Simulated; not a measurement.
# Convergence of a linear-scaling basis for CdSe(11-20)/C(110) interface (60 atoms)

Wanted: errors and times of a linear-scaling basis for CdSe(11-20)/C(110) interface (60 atoms). A setting counts as converged where the r.m.s. difference of forces stays under 1 % of the r.m.s. force.

Main program and level: unnamed code; Kohn-Sham DFT, PBE, PAW (set soft_2, large core), plane waves.

Report form: the programs' logs are mostly left out.

## (1) The structure

The cell holds 60 atoms: 6 Cd, 6 Se and 48 C. Its edges and angles: a = 7.010 Å, b = 7.448 Å, c = 12.063 Å, α = 90.0°, β = 90.0°, γ = 90.0°. It derives from CdSe and C. Wurtzite CdSe(11-20), 3 repeat layers, 1 surface cells, strained +0.00 and -0.00 %; diamond-structure C(110), 4 layers, 6 cells, -1.74 and -1.57 %; outer planes 1.94 Å apart and 1.99 Å at the second interface of the periodic stack; not relaxed, displaced by a Gaussian of 0.02 Å. Regions: CdSe, 12 atoms (6 Cd and 6 Se); C, 48 atoms (48 C).

Limits known from the start: The host structure and its lattice constant were typed by rule, without a check against the phase diagram.

## (2) Plane-wave single point

The first run uses the default basis; a harder plane-wave run follows as the reference for the support functions.

input.yaml reads:

```yaml
crystal:
  lattice:
    - [7.01, 0.0, 0.0]
    - [0.0, 7.4478, 0.0]
    - [0.0, 0.0, 12.06332]
  atoms:
    - { symbol: Cd, position: [0.99914, 0.99722, 0.00113] }
    - { symbol: Se, position: [0.87736, 0.66358, 0.99957] }
    - { symbol: Cd, position: [0.50707, 0.66505, 0.00036] }
    - { symbol: Se, position: [0.37581, 0.00259, 0.99894] }
    - { symbol: Cd, position: [0.998, 0.49806, 0.18029] }
    - { symbol: Se, position: [0.87461, 0.16615, 0.17761] }
    - { symbol: Cd, position: [0.49677, 0.16664, 0.17698] }
    - { symbol: Se, position: [0.37159, 0.50082, 0.17961] }
[... 48 atom lines left out ...]
    - { symbol: C, position: [0.55299, 0.16557, 0.72894] }
    - { symbol: C, position: [0.17852, 0.00124, 0.72823] }
    - { symbol: C, position: [0.30196, 0.00533, 0.83336] }
    - { symbol: C, position: [0.42645, 0.16842, 0.83505] }
kpoints:
  mp_grid: { grid: [2, 2, 1] }
hamiltonian:
  xc: pbe
  pseudopotentials: { kind: paw, core: large }
scf:
  occupations: { method: gaussian, width: 0.05 }
output:
  forces: true
  stress: true
  populations: true
  dos:
    method: { smearing: { sigma: 0.15 } }
    de: 0.1
    projected:
      site_lists:
        C: [12, 13, 14, 15, 16, 17, 18, 19, 20, 21, 22, 23, 24, 25, 26, 27, 28, 29, 30, 31, 32, 33, 34, 35, 36, 37, 38, 39, 40, 41, 42, 43, 44, 45, 46, 47, 48, 49, 50, 51, 52, 53, 54, 55, 56, 57, 58, 59]
        Cd: [Cd]
        Se: [Se]
        CdSe: [0, 1, 2, 3, 4, 5, 6, 7, 8, 9, 10, 11]
  eigenvalues: true
  write_density: true
  write_potential: true
  volumetric_format: npy
```

Launch:

```bash
$ dft run input.yaml --threads 4 --pin off --max-ram 8192MiB --backend cpu --events-out ev --progress --plain --runs-dir out
```

Elapsed: 58 s, on 4 threads of Arm Neoverse N1, shared host; peak memory 2.7 GiB; 3.8 min of CPU time.

The program notes that potentials were chosen by core size.

Numbers from this run:

```
free energy                             : -76993.7356 eV
free energy per atom                    : -1283.2289 eV/atom
SCF cycles                              : 15
pressure                                : 4.602 GPa
r.m.s. force component                  : 1.492 eV/Å
longest force                           : 4.324 eV/Å
Fermi energy                            : 9.622 eV
levels partly filled by over 2 per cent : 7
spilling of the projection              : 0.00729
```

The r.m.s. force component of 1.5 eV/Å sets the scale for the differences below.

## (3) Plane waves at 750 eV (750 eV)

A harder cutoff gives the support functions a reference with less basis error.

input.yaml, the sections that differ from step 2:

```yaml
output:
  forces: true
  eigenvalues: true
basis:
  ecutwfc: "750 eV"
# crystal, kpoints, hamiltonian, scf: as in step 2
```

It took 94 s on 4 threads; peak memory 5.9 GiB.

Forces differ from the reference by 0.57 meV/Å r.m.s., 0.038 % of their size, well within a tolerance of 1 %; the energy by -3.4 meV/atom. It took 94 s and 16 cycles; the reference's time can't be set against it, since the two runs asked for unlike analyses.

## (4) Support functions medium

With localised support functions most steps grow linearly with size, though the diagonalisation grows faster unless the density matrix is cut; this run measures error and cost at this size. The level medium gives here a grid of 36×36×54 points and a radius of 3.25 Å. Besides, the program derives a nominal cutoff of 420 eV for this run, against the reference's 750.

This step: Kohn-Sham DFT, PBE, PAW (set soft_2, large core), localised support functions (medium).

input.yaml, the sections that differ from step 3:

```yaml
scf:
  occupations: { method: gaussian, width: 0.05 }
  eigensolver: { kind: { support_functions: { accuracy: medium } } }
  max_iter: 150
output:
  forces: true
# crystal, kpoints, hamiltonian: as in step 3
# basis: removed
```

Wall time 2.2 min (4 threads); peak memory 1.7 GiB.

The program notes that the band table was not solved further than the SCF left it and it switched symmetry off.

Keys that differ from the reference: basis.ecutwfc removed, support_functions.accuracy = "medium" and scf.max_iter = 150.

Forces differ from the reference by 2.1 meV/Å r.m.s., 0.14 % of their size, well within a tolerance of 1 %; the energy by -0.10 meV/atom. It took 1.4 times the reference's time (shared host, so rough).

## (5) Support functions low

The level low is asked for. Here it resolves to the same grid and radius as in the run with support functions medium, so the basis is not new. Besides, the program derives a nominal cutoff of 420 eV for this run, against the reference's 750.

This step: Kohn-Sham DFT, PBE, PAW (set soft_2, large core), localised support functions (low).

input.yaml, the sections that differ from step 4:

```yaml
scf:
  occupations: { method: gaussian, width: 0.05 }
  eigensolver: { kind: { support_functions: { accuracy: low } } }
  max_iter: 150
# crystal, kpoints, hamiltonian, output: as in step 4
```

Elapsed: 2 min, on 4 threads; peak memory 1.7 GiB.

Keys that differ from the reference: basis.ecutwfc removed, support_functions.accuracy = "low" and scf.max_iter = 150.

Forces differ from the reference by 2.2 meV/Å r.m.s., 0.15 % of their size, well within a tolerance of 1 %; the energy by -0.10 meV/atom. It took 1.3 times the reference's time (shared host, so rough).

## (6) Support functions high

The cell is solved in localised support functions. The level high gives here a grid of 48×48×72 points and a radius of 3.89 Å. Besides, the program derives a nominal cutoff of 420 eV for this run, against the reference's 750.

This step: Kohn-Sham DFT, PBE, PAW (set soft_2, large core), localised support functions (high).

input.yaml, the sections that differ from step 5:

```yaml
scf:
  occupations: { method: gaussian, width: 0.05 }
  eigensolver: { kind: { support_functions: { accuracy: high } } }
  max_iter: 150
# crystal, kpoints, hamiltonian, output: as in step 5
```

The job ended after 9.5 min (4 threads; peak memory 3.7 GiB; 37 min of CPU time).

Keys that differ from the reference: basis.ecutwfc removed, support_functions.accuracy = "high" and scf.max_iter = 150.

Forces differ from the reference by 0.20 meV/Å r.m.s., 0.014 % of their size, well within a tolerance of 1 %; the energy by -0.096 meV/atom. It took 6.0 times the reference's time (shared host, so rough).

## (7) Support functions medium, radius 3.15 Å

The radius confines each support function; a larger one gives more freedom and more work per atom. Besides, the program derives a nominal cutoff of 420 eV for this run, against the reference's 750.

This step: Kohn-Sham DFT, PBE, PAW (set soft_2, large core), localised support functions (medium).

input.yaml, the sections that differ from step 6:

```yaml
scf:
  occupations: { method: gaussian, width: 0.05 }
  eigensolver: { kind: { support_functions: { accuracy: medium, radius: 3.15 } } }
  max_iter: 150
# crystal, kpoints, hamiltonian, output: as in step 6
```

It took 2.1 min on 4 threads; peak memory 1.6 GiB.

Keys that differ from the reference: basis.ecutwfc removed, support_functions.accuracy = "medium", support_functions.radius = 3.15 and scf.max_iter = 150.

Forces differ from the reference by 7.0 meV/Å r.m.s., 0.47 % of their size, within a tolerance of 1 %. It took 1.3 times the reference's time (shared host, so rough).

## (8) Support functions medium, radius 3.41 Å

input.yaml, the sections that differ from step 7:

```yaml
scf:
  occupations: { method: gaussian, width: 0.05 }
  eigensolver: { kind: { support_functions: { accuracy: medium, radius: 3.41 } } }
  max_iter: 150
# crystal, kpoints, hamiltonian, output: as in step 7
```

The job ended after 2.3 min (4 threads; peak memory 1.8 GiB; 8.5 min of CPU time).

Keys that differ from the reference: basis.ecutwfc removed, support_functions.accuracy = "medium", support_functions.radius = 3.41 and scf.max_iter = 150.

Forces differ from the reference by 2.8 meV/Å r.m.s., 0.19 % of their size, well within a tolerance of 1 %; the energy by -0.093 meV/atom. It took 1.4 times the reference's time (shared host, so rough).

## (9) Support functions medium, radius 3.64 Å

input.yaml, the sections that differ from step 8:

```yaml
scf:
  occupations: { method: gaussian, width: 0.05 }
  eigensolver: { kind: { support_functions: { accuracy: medium, radius: 3.64 } } }
  max_iter: 150
# crystal, kpoints, hamiltonian, output: as in step 8
```

Wall time 2.8 min (4 threads); peak memory 2 GiB.

Keys that differ from the reference: basis.ecutwfc removed, support_functions.accuracy = "medium", support_functions.radius = 3.64 and scf.max_iter = 150.

Forces differ from the reference by 1.2 meV/Å r.m.s., 0.082 % of their size, well within a tolerance of 1 %; the energy by -0.086 meV/atom. It took 1.8 times the reference's time (shared host, so rough).

## (10) Support functions medium, radius 3.9 Å

input.yaml, the sections that differ from step 9:

```yaml
scf:
  occupations: { method: gaussian, width: 0.05 }
  eigensolver: { kind: { support_functions: { accuracy: medium, radius: 3.9 } } }
  max_iter: 150
# crystal, kpoints, hamiltonian, output: as in step 9
```

Wall time 3.6 min (4 threads); peak memory 2.2 GiB; 14 min of CPU time.

Keys that differ from the reference: basis.ecutwfc removed, support_functions.accuracy = "medium", support_functions.radius = 3.9 and scf.max_iter = 150.

Forces differ from the reference by 0.60 meV/Å r.m.s., 0.04 % of their size, well within a tolerance of 1 %; the energy by -0.093 meV/atom. It took 2.3 times the reference's time (shared host, so rough).

## (11) Support functions medium, radius 4.38 Å

input.yaml, the sections that differ from step 10:

```yaml
scf:
  occupations: { method: gaussian, width: 0.05 }
  eigensolver: { kind: { support_functions: { accuracy: medium, radius: 4.38 } } }
  max_iter: 150
# crystal, kpoints, hamiltonian, output: as in step 10
```

Wall time 5.4 min (4 threads); peak memory 2.7 GiB.

Keys that differ from the reference: basis.ecutwfc removed, support_functions.accuracy = "medium", support_functions.radius = 4.38 and scf.max_iter = 150.

Forces differ from the reference by 0.28 meV/Å r.m.s., 0.019 % of their size, well within a tolerance of 1 %; the energy by -0.093 meV/atom. It took 3.4 times the reference's time (shared host, so rough).

## (12) Support functions medium, radius 2.76 Å

The radius confines each support function; a larger one gives more freedom and more work per atom.

input.yaml, the sections that differ from step 11:

```yaml
scf:
  occupations: { method: gaussian, width: 0.05 }
  eigensolver: { kind: { support_functions: { accuracy: medium, radius: 2.76 } } }
  max_iter: 150
output:
  forces: true
  eigenvalues: true
# crystal, kpoints, hamiltonian: as in step 11
```

Run time: 3.1 s. Hardware: 4 threads; peak memory 0.23 GiB.

The program refuses radii under 3.09 Å for these atoms at this level.

## (13) Cost against change

Each row is set against the plane-wave reference (Kohn-Sham DFT, PBE, PAW (set soft_2, large core), plane waves; r.m.s. force component 1.49 eV/Å). Energies are set beside the reference only for runs with its functional, potentials and electron count. Times are for 4 threads of Arm Neoverse N1, shared host. The reference's time includes the DOS, the stress and grids, which some other runs skip.

```
                           run  Δ force, r.m.s. (meV/Å)  share of r.m.s. force (%)  Δ energy (meV/atom)  cycles  time  host memory (GiB)
                     reference                        -                          -                    -      15  58 s                2.7
plane waves at 750 eV (750 eV)                    0.568                     0.0381                -3.39      16  94 s                5.9
```

## (14) The ladder side by side

Differences are against the run with plane waves at 750 eV (Kohn-Sham DFT, PBE, PAW (set soft_2, large core), plane waves), whose r.m.s. force component is 1.49 eV/Å. Energies are set beside the reference only for runs with its functional, potentials and electron count. Times are for 4 threads of Arm Neoverse N1, shared host.

```
                                    run  Δ force, r.m.s. (meV/Å)  share of r.m.s. force (%)  Δ energy (meV/atom)  cycles     time  host memory (GiB)
                              reference                        -                          -                    -      16     94 s                5.9
               support functions medium                     2.12                      0.142               -0.105      17  2.2 min                1.7
                  support functions low                     2.19                      0.147               -0.105      15    2 min                1.7
                 support functions high                    0.204                     0.0137              -0.0955      23  9.5 min                3.7
support functions medium, radius 3.15 Å                     7.03                      0.471               0.0231      21  2.1 min                1.6
support functions medium, radius 3.41 Å                     2.81                      0.189              -0.0928      19  2.3 min                1.8
support functions medium, radius 3.64 Å                     1.22                     0.0815              -0.0859      17  2.8 min                2.0
 support functions medium, radius 3.9 Å                    0.596                       0.04               -0.093      18  3.6 min                2.2
support functions medium, radius 4.38 Å                    0.284                      0.019              -0.0934      17  5.4 min                2.7
```

(Part 1 of 2 ends here.)

[Logs are printed without paths, hosts, clocks, repeated set-up lines and the standing remarks that a program may print on its own settings, such as how far it seeks lower states.]

[Hosts, paths, dates, database ids (printed as entryN), source tags and the programs' standing remarks are cut or masked in the printed files.]
